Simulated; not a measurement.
# Simulated STM of Pt(100)-(3x1)-Na surface alloy

Aim: Tersoff-Hamann images and vacuum spectra of Pt(100)-(3x1)-Na surface alloy.

Program: an electronic-structure code. Level of theory: plane-wave DFT, PBE-D3(BJ), built-in PAW, in the first sound run; inputs show where later runs differ. Results are calculated unless marked as measured.

## 1. Set-up

The cell holds 12 atoms: 11 Pt and 1 Na. Cell: a = 8.316 Å, b = 2.772 Å, c = 23.660 Å, α = 90.0°, β = 90.0°, γ = 90.0°. Vacuum lies along c.

## 2. Relaxing the slab

The structure is relaxed first, because levels and dipoles at a surface follow the positions of the outer atoms.

Contents of input.yaml:

```yaml
crystal:
  lattice:
    - [8.3155757468, 0.0, 0.0]
    - [0.0, 2.7718585823, 0.0]
    - [0.0, 0.0, 23.66]
  atoms:
    - { symbol: Pt, position: [0.16666667, 0.5, 0.3592561285] }
    - { symbol: Pt, position: [0.5, 0.5, 0.3592561285] }
    - { symbol: Pt, position: [0.83333333, 0.5, 0.3592561285] }
    - { symbol: Pt, position: [0.0, 0.0, 0.4420963652] }
    - { symbol: Pt, position: [0.33333333, 0.0, 0.4420963652] }
    - { symbol: Pt, position: [0.66666667, 0.0, 0.4420963652] }
    - { symbol: Pt, position: [0.16666667, 0.5, 0.5249366019] }
    - { symbol: Pt, position: [0.5, 0.5, 0.5249366019] }
    - { symbol: Pt, position: [0.83333333, 0.5, 0.5249366019] }
    - { symbol: Pt, position: [0.0, 0.0, 0.6077768385] }
    - { symbol: Pt, position: [0.33333333, 0.0, 0.6077768385] }
    - { symbol: Na, position: [0.66666667, 0.0, 0.6407438715] }
kpoints:
  mp_grid: { grid: [4, 10, 1] }
hamiltonian:
  xc: pbe
  dispersion: d3bj
scf:
  occupations: { method: fermi_dirac, width: 0.1 }
  convergence: { dr2_threshold: 1.0e-08 }
efield:
  axis: 3
  dipole_correction: true
  ramp_position: 0.97
  ramp_width: 0.06
relax:
  f_tol: 0.015
  max_steps: 90
  constraints: [{ sites: [0, 1, 2, 3, 4, 5] }]
output:
  write_potential: true
  write_density: true
  volumetric_format: npy
```

Launch:

```bash
$ dft run input.yaml --threads 4 --pin off --max-ram 6144MiB --backend cpu --events-out ev --progress --plain --runs-dir out
```

Numbers of over 12 decimals in the logs are rounded to 6 here.

The program printed:

```text
Engine: dft, aarch64-unknown-linux-gnu
Pseudopotentials: kind: paw
Pseudopotential: Pt, paw, valence charge 18, recommended cutoff 420 eV (normal), Pt.paw
Pseudopotential: Na, paw, valence charge 9, recommended cutoff 420 eV (normal), Na.paw
Functional definition: PBE
  parameter kappa = 0.804
  parameter beta = 0.066725
  exchange = pbe_x(kappa = kappa, mu = beta*pi^2/3)
  correlation = pbe_c(beta = beta)
Crystal: 12 atoms, lattice volume = 545.354 Å³
Basis set: ecut = 420 eV, 10685 PW (Γ), exchange–correlation on 120×40×320 points (8 copies of the dense FFT grid, shifted against one another)
Bands: 125, of which v1, the nominal top of the filled ones, is band 104 counted from 1 (103 counted from 0)
Symmetry: 4 space group operations
Space group: Pmm2 (ITA 25), of the structure as read, at distance tolerance 8.2e-5 Å
k-points: 18 of 40
Non-local potential: Pt, projectors of the file, l = 0: 3, l = 1: 2, l = 2: 2, l = 3: 1
Non-local potential: Na, projectors of the file, l = 0: 3, l = 1: 2, l = 2: 1
PAW form: soft (Blöchl's): semilocal exchange-correlation on the pseudo side does not see the compensation charge
PAW one-centre angular grid: Pt, 590 points (default); XC on 64 Gauss nodes
PAW one-centre angular grid: Na, 110 points (default); XC on 64 Gauss nodes
Initial density: superposition of atomic densities (neutral atoms: chi_scale 0, normalization atom), corrected by the library's trained network
Initial wavefunctions: pseudopotential atomic-orbital guess
Functional: x = pbe(κ = 0.804, μ = 0.219515), c = pbe(β = 0.066725)
SCF iter   1: F=—  HF=-139241.997243 eV  |F-HF|=—  |Δ(HF+E_count)|=         —  Δρ=9.14e-3  dr2=4.82e0  ethr=1.77e-3  p=0.169 e·Å  D=5.62e-2 V/Å  ΔV_dip=-1.33 eV  dr2_dipole=1.30e0  V_vac-E_F(+/−)=3.80/5.13 eV  ⟨swp⟩=8.0  Hψ=9551  notcnv=0  defer=81
efield: sawtooth ramp at fractional position 0.9700 (set: `efield.ramp_position`, or a place that a band, a saddle search or an elastic batch's reference lends), width 0.0600; the density the first Hamiltonian is built on has a dipole p = 0.169 e·Å; the dipole correction subtracts the counter field D = 5.62e-2 V/Å, which shifts the + side's vacuum level by -1.33 eV against the − side's; the planar-averaged density in the ramp window peaks in size at 9.8e-6 e/Å³
preconditioner: auto → LDOS  [metal: Δε(μ)=0.014 eV  Ē_g=7.940 eV  σ=0.100 eV  W_gap=0.04  n_scr=88 (ndim 8)  ℏωp=17.2 eV  f_vac=0.599  D(μ)=18.15/eV (n_scr^D=130)  β→1.0]
SCF iter   2: F=—  HF=-139241.912978 eV  |F-HF|=—  |Δ(HF+E_count)|=   8.43e-2  Δρ=4.95e-3  dr2=2.30e-1  ethr=1.77e-3  p=0.224 e·Å  D=7.44e-2 V/Å  ΔV_dip=-1.76 eV  dr2_dipole=1.23e-2  V_vac-E_F(+/−)=3.92/5.68 eV  ⟨swp⟩=2.0  Hψ=2747  notcnv=0  defer=131
SCF iter   3: F=—  HF=-139241.899761 eV  |F-HF|=—  |Δ(HF+E_count)|=   1.32e-2  Δρ=1.86e-3  dr2=1.76e-1  ethr=1.11e-4  p=0.219 e·Å  D=7.26e-2 V/Å  ΔV_dip=-1.72 eV  dr2_dipole=8.60e-3  V_vac-E_F(+/−)=3.84/5.56 eV  ⟨swp⟩=2.0  Hψ=3368  notcnv=0  defer=132
SCF iter   4: F=—  HF=-139241.887686 eV  |F-HF|=—  |Δ(HF+E_count)|=   1.21e-2  Δρ=9.52e-4  dr2=1.22e-2  ethr=8.49e-5  p=0.226 e·Å  D=7.49e-2 V/Å  ΔV_dip=-1.77 eV  dr2_dipole=5.12e-5  V_vac-E_F(+/−)=3.88/5.65 eV  ⟨swp⟩=2.0  Hψ=3031  notcnv=0  defer=132
SCF iter   5: F=—  HF=-139241.887460 eV  |F-HF|=—  |Δ(HF+E_count)|=   2.25e-4  Δρ=3.58e-4  dr2=3.78e-3  ethr=5.92e-6  p=0.226 e·Å  D=7.49e-2 V/Å  ΔV_dip=-1.77 eV  dr2_dipole=6.76e-5  V_vac-E_F(+/−)=3.88/5.65 eV  ⟨swp⟩=2.0  Hψ=3210  notcnv=0  defer=132
SCF iter   6: F=—  HF=-139241.887301 eV  |F-HF|=—  |Δ(HF+E_count)|=   1.60e-4  Δρ=1.19e-4  dr2=3.11e-4  ethr=1.83e-6  p=0.226 e·Å  D=7.49e-2 V/Å  ΔV_dip=-1.77 eV  dr2_dipole=1.36e-7  V_vac-E_F(+/−)=3.88/5.66 eV  ⟨swp⟩=2.1  Hψ=3082  notcnv=0  defer=132
SCF iter   7: F=—  HF=-139241.887343 eV  |F-HF|=—  |Δ(HF+E_count)|=   4.18e-5  Δρ=5.55e-5  dr2=2.93e-5  ethr=1.50e-7  p=0.226 e·Å  D=7.49e-2 V/Å  ΔV_dip=-1.77 eV  dr2_dipole=3.38e-7  V_vac-E_F(+/−)=3.88/5.66 eV  ⟨swp⟩=2.1  Hψ=3062  notcnv=0  defer=132
SCF iter   8: F=—  HF=-139241.887286 eV  |F-HF|=—  |Δ(HF+E_count)|=   5.63e-5  Δρ=2.09e-5  dr2=8.01e-6  ethr=1.41e-8  p=0.226 e·Å  D=7.49e-2 V/Å  ΔV_dip=-1.77 eV  dr2_dipole=1.59e-7  V_vac-E_F(+/−)=3.88/5.66 eV  ⟨swp⟩=2.0  Hψ=2717  notcnv=0  defer=132
SCF iter   9: F=—  HF=-139241.886832 eV  |F-HF|=—  |Δ(HF+E_count)|=   4.54e-4  Δρ=1.09e-5  dr2=1.54e-6  ethr=3.87e-9  p=0.226 e·Å  D=7.49e-2 V/Å  ΔV_dip=-1.77 eV  dr2_dipole=2.20e-8  V_vac-E_F(+/−)=3.88/5.66 eV  ⟨swp⟩=1.3  Hψ=2411  notcnv=0  defer=127
SCF iter  10: F=—  HF=-139241.886833 eV  |F-HF|=—  |Δ(HF+E_count)|=   4.71e-7  Δρ=4.28e-6  dr2=2.40e-7  ethr=7.43e-10  p=0.226 e·Å  D=7.49e-2 V/Å  ΔV_dip=-1.77 eV  dr2_dipole=9.03e-12  V_vac-E_F(+/−)=3.88/5.66 eV  ⟨swp⟩=2.0  Hψ=2709  notcnv=0  defer=127
SCF iter  11: F=—  HF=-139241.886833 eV  |F-HF|=—  |Δ(HF+E_count)|=   3.72e-7  Δρ=1.52e-6  dr2=3.52e-8  ethr=1.16e-10  p=0.226 e·Å  D=7.49e-2 V/Å  ΔV_dip=-1.77 eV  dr2_dipole=7.61e-10  V_vac-E_F(+/−)=3.88/5.66 eV  ⟨swp⟩=2.1  Hψ=3006  notcnv=0  defer=127
SCF iter  12: F=—  HF=-139241.886833 eV  |F-HF|=—  |Δ(HF+E_count)|=   4.25e-8  Δρ=9.61e-7  dr2=1.44e-8  ethr=4.83e-12  p=0.226 e·Å  D=7.49e-2 V/Å  ΔV_dip=-1.77 eV  dr2_dipole=9.24e-11  V_vac-E_F(+/−)=3.88/5.66 eV  ⟨swp⟩=9.1  Hψ=14673  notcnv=0
SCF iter  13: F=-139241.886833 eV  HF=-139241.886833 eV  |F-HF|=5.38e-9  |Δ(HF+E_count)|=   2.49e-8  Δρ=4.21e-7  dr2=3.00e-9  ethr=4.83e-12  p=0.226 e·Å  D=7.49e-2 V/Å  ΔV_dip=-1.77 eV  dr2_dipole=1.57e-11  V_vac-E_F(+/−)=3.88/5.66 eV  ⟨swp⟩=8.3  Hψ=13012  notcnv=0
SCF 1 converged in 13 iterations: F = -139241.886833 eV  dr2 = 3.00e-9
  greatest PAW one-centre occupation: 1.000 electrons in one spin orbital (limit 2), on the Pt atom at site 5 (counted from 0), in its partial waves of l = 0
relax step   1: F+E_penalty+E_count = -139241.88683331 eV  Δ(F+E_penalty+E_count) = +0.000e0 eV  max|allowed force component| = 8.100e-1 eV/Å  Δτ_max = 0.0000 Å  (13 SCF iters, accepted)
Initial density: handed on by an earlier stage of this run
Initial wavefunctions: those handed on with the density
iter 1 solved again at ethr=6.23e-4 eV; its pass at ethr=3.10e-3 eV (dr2=1.29e0 eV) is discarded
SCF iter   1: F=—  HF=-139242.141272 eV  |F-HF|=—  |Δ(HF+E_count)|=         —  Δρ=9.43e-3  dr2=1.22e0  ethr=6.23e-4  p=0.226 e·Å  D=7.49e-2 V/Å  ΔV_dip=-1.77 eV  dr2_dipole=2.73e-1  V_vac-E_F(+/−)=3.88/5.66 eV  ⟨swp⟩=1.2  Hψ=8127  notcnv=0  defer=116
[...]
SCF 3 converged in 12 iterations: F = -139242.114229 eV  dr2 = 1.42e-9
relax step   3: F+E_penalty+E_count = -139242.11422887 eV  Δ(F+E_penalty+E_count) = -2.044e-2 eV  max|allowed force component| = 8.011e-2 eV/Å  Δτ_max = 0.0822 Å  (12 SCF iters, accepted)
[...]
relax step   4: F+E_penalty+E_count = -139242.11577914 eV  Δ(F+E_penalty+E_count) = -1.550e-3 eV  max|allowed force component| = 2.048e-2 eV/Å  Δτ_max = 0.0197 Å  (10 SCF iters, accepted)
SCF iter   1: F=—  HF=-139242.116366 eV  |F-HF|=—  |Δ(HF+E_count)|=         —  Δρ=2.07e-4  dr2=1.41e-3  ethr=1.74e-6  p=0.207 e·Å  D=6.88e-2 V/Å  ΔV_dip=-1.63 eV  dr2_dipole=4.51e-4  V_vac-E_F(+/−)=4.03/5.66 eV  ⟨swp⟩=2.0  Hψ=3933  notcnv=0  defer=123
efield: sawtooth ramp at fractional position 0.9700 (set: `efield.ramp_position`, or a place that a band, a saddle search or an elastic batch's reference lends), width 0.0600; the density the first Hamiltonian is built on has a dipole p = 0.207 e·Å; the dipole correction subtracts the counter field D = 6.88e-2 V/Å, which shifts the + side's vacuum level by -1.63 eV against the − side's; the planar-averaged density in the ramp window peaks in size at 2.0e-6 e/Å³
preconditioner: auto → LDOS  [metal: Δε(μ)=0.004 eV  Ē_g=8.095 eV  σ=0.100 eV  W_gap=0.01  n_scr=88 (ndim 8)  ℏωp=17.2 eV  f_vac=0.606  D(μ)=18.20/eV (n_scr^D=130)  β→1.0]
SCF iter   2: F=—  HF=-139242.116339 eV  |F-HF|=—  |Δ(HF+E_count)|=   2.63e-5  Δρ=8.00e-5  dr2=8.24e-5  ethr=6.81e-7  p=0.208 e·Å  D=6.91e-2 V/Å  ΔV_dip=-1.63 eV  dr2_dipole=1.53e-5  V_vac-E_F(+/−)=4.03/5.66 eV  ⟨swp⟩=1.5  Hψ=2610  notcnv=0  defer=123
SCF iter   3: F=—  HF=-139242.116341 eV  |F-HF|=—  |Δ(HF+E_count)|=   1.91e-6  Δρ=6.24e-5  dr2=5.41e-5  ethr=3.98e-8  p=0.209 e·Å  D=6.93e-2 V/Å  ΔV_dip=-1.64 eV  dr2_dipole=1.36e-8  V_vac-E_F(+/−)=4.02/5.66 eV  ⟨swp⟩=3.0  Hψ=3998  notcnv=0  defer=123
SCF iter   4: F=—  HF=-139242.116325 eV  |F-HF|=—  |Δ(HF+E_count)|=   1.60e-5  Δρ=8.93e-6  dr2=9.20e-7  ethr=2.61e-8  p=0.209 e·Å  D=6.92e-2 V/Å  ΔV_dip=-1.64 eV  dr2_dipole=1.29e-10  V_vac-E_F(+/−)=4.03/5.66 eV  ⟨swp⟩=2.0  Hψ=3348  notcnv=0  defer=123
SCF iter   5: F=—  HF=-139242.115853 eV  |F-HF|=—  |Δ(HF+E_count)|=   4.72e-4  Δρ=4.62e-6  dr2=3.06e-7  ethr=4.44e-10  p=0.209 e·Å  D=6.92e-2 V/Å  ΔV_dip=-1.64 eV  dr2_dipole=1.12e-9  V_vac-E_F(+/−)=4.03/5.66 eV  ⟨swp⟩=2.9  Hψ=3696  notcnv=0  defer=123
SCF iter   6: F=—  HF=-139242.115854 eV  |F-HF|=—  |Δ(HF+E_count)|=   3.24e-7  Δρ=2.35e-6  dr2=9.66e-8  ethr=1.48e-10  p=0.209 e·Å  D=6.92e-2 V/Å  ΔV_dip=-1.64 eV  dr2_dipole=8.92e-11  V_vac-E_F(+/−)=4.03/5.66 eV  ⟨swp⟩=1.3  Hψ=2142  notcnv=0  defer=123
SCF iter   7: F=—  HF=-139242.115854 eV  |F-HF|=—  |Δ(HF+E_count)|=   9.05e-8  Δρ=9.33e-7  dr2=1.27e-8  ethr=4.67e-11  p=0.209 e·Å  D=6.92e-2 V/Å  ΔV_dip=-1.64 eV  dr2_dipole=1.01e-10  V_vac-E_F(+/−)=4.03/5.66 eV  ⟨swp⟩=1.3  Hψ=2144  notcnv=0  defer=123
SCF iter   8: F=-139242.115854 eV  HF=-139242.115854 eV  |F-HF|=7.95e-9  |Δ(HF+E_count)|=   2.58e-8  Δρ=2.93e-7  dr2=1.35e-9  ethr=4.83e-12  p=0.209 e·Å  D=6.92e-2 V/Å  ΔV_dip=-1.64 eV  dr2_dipole=1.76e-11  V_vac-E_F(+/−)=4.03/5.66 eV  ⟨swp⟩=9.1  Hψ=13898  notcnv=0
SCF 5 converged in 8 iterations: F = -139242.115854 eV  dr2 = 1.35e-9
relax step   5: F+E_penalty+E_count = -139242.11585375 eV  Δ(F+E_penalty+E_count) = -7.461e-5 eV  max|allowed force component| = 2.511e-3 eV/Å  Δτ_max = 0.0042 Å  (8 SCF iters, accepted)
NSCF: frozen V_eff on 18 k-points
the band table was solved once a step of the walk had ended and its energy, with any forces and stress, was formed, with the checks that follow a solve (11838 applications of the Hamiltonian). They found nothing against the state; the energy, forces and stress were not computed again (output.eigenvalues in the input reference)
WARN: The output density's exchange-correlation potential varies sharply where the density is thin. Do not read a vacuum level from v_tot or v_xc, or from such a field of the output density. On a cell that repeats whose density bears no net charge and no dipole along the vacuum's axis use v_es (v_loc + v_h of the components); under efield.dipole_correction with no amplitude use v_es + v_field, which holds any externa [...]
SCF converged after 8 iterations
Free energy (F): -139242.115854 eV
Harris-Foulkes:  -139242.115854 eV  (|F-HF|=7.95e-9)
Internal energy: -139241.535059 eV  (E = F + TS)
E sigma→0 (E₀):  -139241.825456 eV
Entropy (-TS):   -0.580795 eV (-48.400 meV/atom)
Fermi energy:    4.043001 eV
Dipole field:    D = 0.069213 V/Å  (p = 0.208596 e·Å, saw-weighted, corrected)
Work function:   Φ+ = 4.0260 eV   Φ− = 5.6636 eV
Levels:          The Fermi level and band energies are counted from a zero that moves with the ramp; work functions are not
--- Per-component energies (eV) ---
  E_band       = -5380.729193
  E_kinetic    = 7130.660116
  E_local      = -323507.842924  (includes V_loc(G=0)·N_el)
  E_nonlocal   = 2317.678289
  E_hartree    = 157630.310852
  E_xc         = -2912.563931
  E_vxc        = -3372.679712  (∫ρ·V_xc dr)
  E_paw        = -104258.807242  (= ΣΔE_a)
  E_vpaw       = -3216.350218  (= ΣTr[D̂ρ^β])
  E_aug_tail   = 0.002155  (compensation charges beyond the density's cutoff)
  E_efield     = 0.007219  (sawtooth field / dipole correction)
  E_vefield    = 7.189394  (∫n·V_field dr)
  E_ewald      = 124365.219518
  E_disp       = -6.199111  (pairwise vdW)
  E_smearing   = -0.580795  (= −TS)
  E_closure    = 0.000000  (closes the sum)
  Σ components = -139242.115854   (vs F -139242.115854, Δ=0.00e0)
--- Forces (eV/Å), atoms counted from 1 ---
  atom   1  Pt     0.00000000    -0.00000000    -0.05312990
  atom   2  Pt    -0.10239616     0.00000000     0.10583438
  atom   3  Pt     0.10239616    -0.00000000     0.10583438
  atom   4  Pt    -0.33107948     0.00000000    -0.31691252
  atom   5  Pt     0.33107948    -0.00000000    -0.31691252
  atom   6  Pt    -0.00000000     0.00000000     0.47564256
  atom   7  Pt     0.00000000     0.00000000    -0.00183555
  atom   8  Pt     0.00200743    -0.00000000     0.00092050
  atom   9  Pt    -0.00200743     0.00000000     0.00092050
  atom  10  Pt    -0.00110481    -0.00000000     0.00107626
  atom  11  Pt     0.00110481     0.00000000     0.00107626
  atom  12  Na     0.00000000    -0.00000000    -0.00251083
  max |Σ_I F_I| component: 3.52e-6 eV/Å
--- Band table (eV; the first three rows and the last of 18) ---
  k-point 0: bands = [... 100 lower, 3.5795, 3.6588, 3.7167, 3.9553, 4.0530, 4.0549, 4.1071, 4.1695, ... 17 higher]
  k-point 1: bands = [... 100 lower, 3.4757, 3.5268, 3.6637, 3.7261, 3.9018, 3.9256, 3.9854, 4.0489, ... 17 higher]
  k-point 2: bands = [... 100 lower, 3.3506, 3.5092, 3.7146, 3.8116, 3.8709, 3.9330, 4.2068, 4.2393, ... 17 higher]
  k-point 17: bands = [... 100 lower, 4.5707, 4.6342, 5.1304, 6.0646, 6.2724, 6.3213, 6.4688, 6.6085, ... 17 higher]
--- Relaxed structure (5 steps of the walk, 5 accepted, 0 SCFs on fresh bases) ---
  F+E_penalty+E_count = -139242.11585375 eV   max|allowed force component| = 2.511e-3 eV/Å
  atoms:
    - { symbol: Pt, position: [0.166667, 0.5, 0.359256] }
    - { symbol: Pt, position: [0.500000, 0.5, 0.359256] }
    - { symbol: Pt, position: [0.833333, 0.5, 0.359256] }
    - { symbol: Pt, position: [1.6666666704153361e-9, 0.0, 0.4420963652] }
    - { symbol: Pt, position: [0.333333, 0.0, 0.4420963652] }
    - { symbol: Pt, position: [0.666667, 0.0, 0.4420963652] }
    - { symbol: Pt, position: [0.166667, 0.5, 0.522126] }
    - { symbol: Pt, position: [0.507898, 0.5, 0.528528] }
    - { symbol: Pt, position: [0.825436, 0.5, 0.528528] }
    - { symbol: Pt, position: [0.00525783, 0, 0.604267] }
    - { symbol: Pt, position: [0.328076, 0, 0.604267] }
    - { symbol: Na, position: [0.666667, 0, 0.629632] }
```

Wall time 3.2 min (4 threads of Arm Neoverse V1, shared host); peak memory 1.9 GiB; 12 min of CPU time.

Relaxation path:

```tsv
step	energy less that of the first step (eV)	largest force component (eV/Å)
1	0.0000	0.8100
2	-0.2070	0.4262
3	-0.2274	0.0801
4	-0.2289	0.0205
5	-0.2290	0.0025
```

The run keeps the 4 symmetry operations that it works with, so distortions that break them were not tested.

The atoms that moved most (Å):

```tsv
atom	dx	dy	dz	length
Na12	0.000	0.000	-0.263	0.263
Pt8	0.066	0.000	0.085	0.107
Pt9	-0.066	0.000	0.085	0.107
Pt10	0.044	0.000	-0.083	0.094
Pt11	-0.044	0.000	-0.083	0.094
Pt7	0.000	0.000	-0.067	0.067
```

This step gave:

```
energy at zero smearing        : -139241.8255 eV
work function, upper face      : 4.026 eV
work function, lower face      : 5.664 eV
dipole along the normal        : 0.2086 e·Å
step between the vacuum levels : -1.638 eV
```

The relaxation took 5 steps and lowered the energy by 0.23 eV; the largest force on the free atoms ends at 0.0025 eV/Å.

The work function of the upper face is 4.03 eV.

(Part 1 of 3 ends here.)

[Logs are printed without paths, hosts, clocks, repeated set-up lines and the standing remarks that a program may print on its own settings, such as how far it seeks lower states.]

[Hosts, paths, dates, database ids (printed as entryN), source tags and the programs' standing remarks are cut or masked in the printed files.]
